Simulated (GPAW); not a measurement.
## Core-hole calculation of the N K edge in wurtzite (GaN)₁₋ₓ(AlN)ₓ at x = 0

Aim: the N K edge in wurtzite (GaN)₁₋ₓ(AlN)ₓ at x = 0, one member of a composition series.

Main program and level: GPAW 26.7.0; X-ray absorption from dipole matrix elements to empty bands, plane-wave PAW revPBE.

**1. The structure**

Symmetry: P6_3mc, No. 186, hexagonal system. Conventional cell: a = 3.189 Å, b = 3.189 Å, c = 5.185 Å, α = 90.00°, β = 90.00°, γ = 120.00°. Nearest to Ga lie 4 N at 1.95 Å. N has 4 Ga at 1.95 Å nearest. 16-atom wurtzite cell, 0 of 8 Ga sites taken by Al at random, lattice constants typed for the ends and interpolated (Vegard). Farther neighbours and most contacts between anions are not listed.

Structure file:

```cif
data_structure
_symmetry_space_group_name_H-M 'P 1'
_symmetry_Int_Tables_number 1
_cell_length_a 6.3780
_cell_length_b 5.5235
_cell_length_c 5.1850
_cell_angle_alpha 90.000
_cell_angle_beta 90.000
_cell_angle_gamma 90.000
_cell_volume 182.66
loop_
_atom_site_label
_atom_site_type_symbol
_atom_site_fract_x
_atom_site_fract_y
_atom_site_fract_z
_atom_site_occupancy
Ga1 Ga 0.00000 0.00000 0.00000 1
N2 N 0.00000 0.33333 0.12391 1
Ga3 Ga 0.00000 0.33333 0.50000 1
N4 N 0.00000 0.00000 0.62391 1
Ga5 Ga 0.25000 0.50000 0.00000 1
N6 N 0.25000 0.83333 0.12391 1
Ga7 Ga 0.25000 0.83333 0.50000 1
N8 N 0.25000 0.50000 0.62391 1
Ga9 Ga 0.50000 0.00000 0.00000 1
N10 N 0.50000 0.33333 0.12391 1
Ga11 Ga 0.50000 0.33333 0.50000 1
N12 N 0.50000 0.00000 0.62391 1
Ga13 Ga 0.75000 0.50000 0.00000 1
N14 N 0.75000 0.83333 0.12391 1
Ga15 Ga 0.75000 0.83333 0.50000 1
N16 N 0.75000 0.50000 0.62391 1
```

**2. Relaxation**

Bond lengths around the absorber set the edge shape, so the atoms are relaxed before any spectrum.

File relax.py:

```python
import numpy as np
from ase import Atoms
from ase.parallel import parprint, paropen
from gpaw import GPAW, PW, FermiDirac, Mixer, MixerDif, setup_paths
from ase.optimize import BFGS

atoms = Atoms('GaNGaNGaNGaNGaNGaNGaNGaN',
    cell=[[6.378, 0, 0],
     [0, 5.52351, 0],
     [0, 0, 5.185]],
    scaled_positions=[[0, 0, 0],
     [0, 0.333333, 0.123907],
     [0, 0.333333, 0.5],
     [0, 0, 0.623907],
     [0.25, 0.5, 0],
     [0.25, 0.833333, 0.123907],
     [0.25, 0.833333, 0.5],
     [0.25, 0.5, 0.623907],
     [0.5, 0, 0],
     [0.5, 0.333333, 0.123907],
     [0.5, 0.333333, 0.5],
     [0.5, 0, 0.623907],
     [0.75, 0.5, 0],
     [0.75, 0.833333, 0.123907],
     [0.75, 0.833333, 0.5],
     [0.75, 0.5, 0.623907]],
    pbc=True)
atoms.calc = GPAW(legacy_gpaw=True, mode=PW(500, force_complex_dtype=True), xc='revPBE', setups={},
    kpts={'size': (3, 3, 3), 'gamma': True}, occupations=FermiDirac(0.08),
    charge=0, mixer=Mixer(0.1, 5, 50), maxiter=150,
    convergence={'density': 0.0001, 'eigenstates': 1e-6}, txt='relax.txt')
steps = []
opt = BFGS(atoms, logfile='-')
opt.attach(lambda: steps.append([atoms.get_potential_energy(), float(np.linalg.norm(atoms.get_forces(), axis=1).max())]))
done = opt.run(fmax=0.05, steps=30)
out = dict(done=bool(done), steps=steps, frac=atoms.get_scaled_positions().tolist())
import json
with paropen('out.json', 'w') as f:
    json.dump(out, f)
```

Launch:

```sh
OMP_NUM_THREADS=1 mpirun -n 4 gpaw python relax.py
```

Numbers of over 12 decimals in the logs are rounded to 6 here.

The log of the run:

```text
Input parameters:
  convergence: {density: 0.0001,
                eigenstates: 1e-06}
  kpts: {gamma: True,
         size: (3, 3, 3)}
  maxiter: 150
  mixer: {backend: pulay,
          beta: 0.1,
          method: separate,
          nmaxold: 5,
          weight: 50}
  mode: {ecut: 500.0,
         force_complex_dtype: True,
         name: pw}
  occupations: {fixmagmom: False,
                name: fermi-dirac,
[...]
Fermi level: 7.60766

Gap: 1.920 eV
Transition (v -> c):
  (s=0, k=0, n=31, [0.00, 0.00, 0.00]) -> (s=0, k=0, n=32, [0.00, 0.00, 0.00])
No difference between direct/indirect transitions

Forces in eV/Ang:
[...]
14 Ga   -0.00018    0.00190   -0.00497
 15 N    -0.00100    0.00147    0.00274
Step     Time          Energy          fmax
BFGS:    0 02:22:34      -86.350122        0.108516
BFGS:    1 02:22:40      -86.351196        0.059501
BFGS:    2 02:22:46      -86.351628        0.008954
[key lines of the parts left out:]
Converged after 7 iterations.
Dipole moment: (-0.000000, 4.658918, -5.938932) |e|*Ang
Free energy:    -86.351628
```

Run time: 28 s. Hardware: 4 MPI ranks of Arm Neoverse V2, shared host; peak memory 0.24 GiB.

In 2 steps the energy fell by 2 meV (energies extrapolated to zero smearing) and the largest force to 0.009 eV/Å. No atom moved by more than 0.005 Å.

**3. The field without a hole**

The ground state comes first: it tells whether the system has a gap, which decides how the excited electron is treated.

File scf.py:

```python
import numpy as np
from ase import Atoms
from ase.parallel import parprint, paropen
from gpaw import GPAW, PW, FermiDirac, Mixer, MixerDif, setup_paths
from gpaw.test import gen
setup_paths.insert(0, '.')
gen('N', name='nch1s', xcname='revPBE', corehole=(1, 0, 0), write_xml=True)
from gpaw.mpi import world
world.barrier()

atoms = Atoms('GaNGaNGaNGaNGaNGaNGaNGaN',
    cell=[[6.378, 0, 0],
     [0, 5.52351, 0],
     [0, 0, 5.185]],
    scaled_positions=[[0, 0.9999953, 0.0004583],
     [0, 0.3332959, 0.1232648],
     [0, 0.3333378, 0.5004393],
     [0, 0.0000372, 0.6236636],
     [0.2500026, 0.5000023, 0.0004527],
     [0.2500383, 0.8332972, 0.1232623],
     [0.2500027, 0.8333307, 0.5004339],
     [0.2500387, 0.5000358, 0.6236602],
     [0.5, 0.0000096, 0.0004475],
     [0.5, 0.3332986, 0.123263],
     [0.5, 0.3333233, 0.5004288],
     [0.5, 0.0000345, 0.6236607],
     [0.7499974, 0.5000023, 0.0004527],
     [0.7499617, 0.8332972, 0.1232623],
     [0.7499973, 0.8333307, 0.5004339],
     [0.7499613, 0.5000358, 0.6236602]],
    pbc=True)
atoms.calc = calc = GPAW(legacy_gpaw=True, mode=PW(500, force_complex_dtype=True), xc='revPBE', setups={1: 'nch1s'},
    kpts={'size': (4, 5, 5), 'gamma': True}, occupations=FermiDirac(0.05),
    charge=0, mixer=Mixer(0.1, 5, 50), maxiter=150,
    convergence={'density': 0.0001, 'eigenstates': 1e-6}, txt='scf.txt')
energy = atoms.get_potential_energy() + calc.get_reference_energy()
ef = calc.get_fermi_level()
out = dict(energy=energy, fermi=ef, forces=atoms.get_forces().tolist())
parprint(f'all-electron energy {energy:.4f} eV, Fermi level {ef:.4f} eV')
ev = np.array([[calc.get_eigenvalues(k, s) for k in range(len(calc.get_ibz_k_points()))] for s in range(calc.get_number_of_spins())])
out['homo'], out['lumo'], out['counts'] = ev[ev < ef].max(), ev[ev > ef].min(), sorted(set((ev < ef).sum((0, 2)).tolist()))
out['filled'] = (ev[:, 0] < ef).sum(1).tolist()
import json
with paropen('out.json', 'w') as f:
    json.dump(out, f)
```

Launch:

```sh
OMP_NUM_THREADS=1 mpirun -n 4 gpaw python scf.py
```

The log of the run:

```text
Input parameters:
  convergence: {density: 0.0001,
                eigenstates: 1e-06}
  kpts: {gamma: True,
         size: (4, 5, 5)}
  maxiter: 150
  mixer: {backend: pulay,
          beta: 0.1,
          method: separate,
          nmaxold: 5,
          weight: 50}
  mode: {ecut: 500.0,
         force_complex_dtype: True,
         name: pw}
  occupations: {fixmagmom: False,
                name: fermi-dirac,
                width: 0.05}
  setups: {1: nch1s}
  xc: revPBE

Initialize ...

[... PAW data sets ...]

Reference energy: -434976.991838  # eV

Spin-paired calculation

[... convergence settings ...]
Symmetries present (total): 2
  [... symmetry matrices ...]

100 k-points: 4 x 5 x 5 Monkhorst-Pack grid + [1/8,0.000000,0.000000]
39 k-points in the irreducible part of the Brillouin zone
       k-points in crystal coordinates                weights
   0:     0.00000000    0.00000000    0.00000000          1/100
   1:     0.00000000    0.00000000    0.20000000          2/100
   2:     0.00000000    0.00000000    0.40000000          2/100
   3:     0.00000000    0.20000000   -0.40000000          2/100
   4:     0.00000000    0.20000000   -0.20000000          2/100
   5:     0.00000000    0.20000000    0.00000000          2/100
   6:     0.00000000    0.20000000    0.20000000          2/100
   7:     0.00000000    0.20000000    0.40000000          2/100
   8:     0.00000000    0.40000000   -0.40000000          2/100
   9:     0.00000000    0.40000000   -0.20000000          2/100
          ...
  38:     0.50000000    0.40000000    0.40000000          2/100

Wave functions: Plane wave expansion
  Cutoff energy: 500.000 eV
  Number of coefficients (min, max): 4614, 4662
  Pulay-stress correction: 0.000000 eV/Ang^3 (de/decut=0.000000)
  Using FFTW library
  Wavefunction extrapolation:
    Improved wavefunction reuse through dual PAW basis

Occupation numbers: Fermi-Dirac:
  width: 0.0500  # eV

Eigensolver
   Davidson(niter=2)

Densities:
  Coarse grid: 35*30*27 grid
  Fine grid: 70*60*54 grid
  Total Charge: 0.000000

Density mixing:
  Method: separate
  Backend: pulay
  Linear mixing parameter: 0.1
  old densities: 5
  Width of damping distribution: 1.1
  Damping of long wavelength oscillations: 50

[... Hamiltonian set-up ...]
Number of atoms: 16
Number of atomic orbitals: 64
Number of bands in calculation: 43
Number of valence electrons: 64
Bands to converge: occupied

... initialized

Initializing position-dependent things.

Density initialized from atomic densities
Creating initial wave functions:
  43 bands from LCAO basis set

Positions:
   0 Ga     0.000000    5.523484    0.002376    ( 0.0000,  0.0000,  0.0000)
   1 N      0.000000    1.840963    0.639128    ( 0.0000,  0.0000,  0.0000)
   2 Ga     0.000000    1.841195    2.594778    ( 0.0000,  0.0000,  0.0000)
   3 N      0.000000    0.000205    3.233696    ( 0.0000,  0.0000,  0.0000)
   4 Ga     1.594517    2.761768    0.002347    ( 0.0000,  0.0000,  0.0000)
   5 N      1.594744    4.602725    0.639115    ( 0.0000,  0.0000,  0.0000)
   6 Ga     1.594517    4.602910    2.594750    ( 0.0000,  0.0000,  0.0000)
[...]
13 N      4.783256    4.602725    0.639115    ( 0.0000,  0.0000,  0.0000)
  14 Ga     4.783483    4.602910    2.594750    ( 0.0000,  0.0000,  0.0000)
  15 N      4.783253    2.761953    3.233678    ( 0.0000,  0.0000,  0.0000)

Unit cell:
           periodic     x           y           z      points  spacing
  1. axis:    yes    6.378000    0.000000    0.000000    35     0.1822
  2. axis:    yes    0.000000    5.523510    0.000000    30     0.1841
  3. axis:    yes    0.000000    0.000000    5.185000    27     0.1920

  Lengths:   6.378000   5.523510   5.185000
  Angles:   90.000000  90.000000  90.000000

Effective grid spacing dv^(1/3) = 0.1861

iter:   1   -99.256691
iter:   2   -92.878666   -1.08  -0.56
iter:   3   -86.272161   -0.20  -0.67
iter:   4   -86.571799   -1.10  -1.14
iter:   5   -86.381124   -1.97  -1.48
iter:   6   -86.381804   -3.43  -2.60
iter:   7   -86.435729   -2.27  -2.62
iter:   8   -86.382926   -2.29  -1.91
iter:   9   -86.382215   -4.06  -2.75
iter:  10   -86.381607c  -4.81  -2.87
iter:  11   -86.381610c  -6.09c -3.25
iter:  12   -86.381546c  -5.31  -3.26
iter:  13   -86.381615c  -5.53  -3.63
iter:  14   -86.381585c  -4.63  -3.31
iter:  15   -86.381550c  -6.51c -3.46
iter:  16   -86.381538c  -5.72  -3.66
iter:  17   -86.381547c  -6.16c -4.11c

Converged after 17 iterations.

Dipole moment: (-0.000000, 4.660756, -5.943680) |e|*Ang

Energy contributions relative to reference atoms: (reference = -434976.991838)

Kinetic:       +250.577650
Potential:     -212.549170
External:        +0.000000
XC:            -124.389579
Entropy (-ST):   -0.000000
Local:           -0.020448
SIC:             +0.000000
--------------------------
Free energy:    -86.381547
Extrapolated:   -86.381547

Showing only first 2 kpts
 Kpt  Band  Eigenvalues  Occupancy
  0    30      6.59780    2.00000
  0    31      6.59853    2.00000
  0    32      8.52014    0.00000
  0    33     10.90099    0.00000

  1    30      6.48542    2.00000
  1    31      6.48629    2.00000
  1    32      9.44330    0.00000
  1    33     10.97782    0.00000

Fermi level: 7.60175

Gap: 1.922 eV
Transition (v -> c):
  (s=0, k=0, n=31, [0.00, 0.00, 0.00]) -> (s=0, k=0, n=32, [0.00, 0.00, 0.00])
No difference between direct/indirect transitions

Forces in eV/Ang:
  0 Ga    0.00000   -0.00500    0.00742
  1 N     0.00000   -0.00073   -0.00417
  2 Ga    0.00000    0.00501   -0.00085
  3 N     0.00000    0.00075   -0.00012
  4 Ga    0.00039   -0.00305    0.00594
  5 N     0.00151   -0.00093   -0.00436
  6 Ga    0.00042    0.00306   -0.00230
[...]
13 N    -0.00151   -0.00093   -0.00436
 14 Ga   -0.00042    0.00306   -0.00230
 15 N    -0.00154    0.00105   -0.00046
Scalar-relativistic atomic revPBE calculation for N (Nitrogen, Z=7)
Core hole in 1s state (1s occupation: 2.0)
300 radial gridpoints.
|------------------------------------------------|
|------------------------------------------------|
[... the atom generator's iteration count ...]

Energy contributions:
-------------------------
Kinetic:      +54.393663
XC:            -6.623569
Potential:   -102.275984
-------------------------
Total:        -54.505890

state      eigenvalue         ekin         rmax
-----------------------------------------------
1s^2.0 :   -14.147846    22.099152        0.148
2s^2.0 :    -0.684237     2.373080        1.014
2p^3.0 :    -0.258521     1.816400        0.978
-----------------------------------------------
(units: Bohr and Hartree)

Generating PAW setup
Kinetic energy of the core from tauc = 44.225605
Cutoffs:
rc(s)=1.140
rc(p)=1.000
rc(d)=1.090
rc(vbar)=1.120
rc(comp)=1.090
rc(nct)=1.140

Kinetic energy of the core states: 44.198304
Charge: 0.0
Core electrons: 2.0
Valence electrons: 5.0
Pseudo-core charge: 0.012363
Shape function alpha=8.417
Pseudo-electron charge 5.022049
state    eigenvalue         norm
--------------------------------
2s(2) :    -0.684237     1.073730
*s    :     0.315763
2p(3) :    -0.258521     0.954075
*p    :     0.741479
*d    :     0.000000
--------------------------------

Diagonalizing with gridspacing h=0.050

state   all-electron     PAW
-------------------------------
2s:      -0.684237    -0.685307
2p:      -0.258521    -0.260598
*d:                    0.046022
*f:                    0.074724
-------------------------------
all-electron energy -435063.3734 eV, Fermi level 7.6018 eV
```

Run time: 51 s. Hardware: 4 MPI ranks; peak memory 0.3 GiB; 3.4 min of CPU time.

The mesh shows a gap of 1.92 eV. The excited electron is kept all the same, so that all members of the series, with or without a gap, are treated alike.

**4. Cell without a hole, the energy reference**

The photon energy needs a difference of total energies, so the cell and mesh of the coming hole run are first run without a hole.

scf.py, as its differences from that of step 3:

```diff
@@ -32,3 +32,3 @@
 atoms.calc = calc = GPAW(legacy_gpaw=True, mode=PW(500, force_complex_dtype=True), xc='revPBE', setups={1: 'nch1s'},
-    kpts={'size': (4, 5, 5), 'gamma': True}, occupations=FermiDirac(0.05),
+    kpts={'size': (3, 3, 3), 'gamma': True}, occupations=FermiDirac(0.02),
     charge=0, mixer=Mixer(0.1, 5, 50), maxiter=150,
```

The log of the run:

```text
Input parameters:
  convergence: {density: 0.0001,
                eigenstates: 1e-06}
  kpts: {gamma: True,
         size: (3, 3, 3)}
  maxiter: 150
  mixer: {backend: pulay,
          beta: 0.1,
          method: separate,
          nmaxold: 5,
          weight: 50}
  mode: {ecut: 500.0,
         force_complex_dtype: True,
         name: pw}
  occupations: {fixmagmom: False,
                name: fermi-dirac,
[...]
2s(2) :    -0.684237     1.073730
*s    :     0.315763
2p(3) :    -0.258521     0.954075
*p    :     0.741479
*d    :     0.000000
--------------------------------

Diagonalizing with gridspacing h=0.050

state   all-electron     PAW
-------------------------------
2s:      -0.684237    -0.685307
2p:      -0.258521    -0.260598
*d:                    0.046022
*f:                    0.074724
-------------------------------
all-electron energy -435063.3434 eV, Fermi level 7.6325 eV
[key lines of the parts left out:]
Converged after 15 iterations.
Dipole moment: (-0.000000, 4.658405, -5.938511) |e|*Ang
Free energy:    -86.351523
Fermi level: 7.63250
```

Elapsed: 15 s, on 4 MPI ranks; peak memory 0.23 GiB.

Reference energy: -435063.343 eV with the cores included.

[end of part 1 of 3]

[Banner, clock and machine lines of the logs are left out without a mark of their own.]

[Logs are printed without paths, hosts, clocks, repeated set-up lines and the standing remarks that a program may print on its own settings, such as how far it seeks lower states.]

[Hosts, paths, dates, database ids (printed as entryN), source tags and the programs' standing remarks are cut or masked in the printed files.]

[Lists of maxima count a maximum above −3 eV only where it reaches 4 % of the highest in the window and stands out from its surroundings by 2 % of it (1.5 % where it reaches 55 %); shoulders and weaker maxima are passed over, and of the rest the first, up to two pre-edge ones and the few strongest are named.]
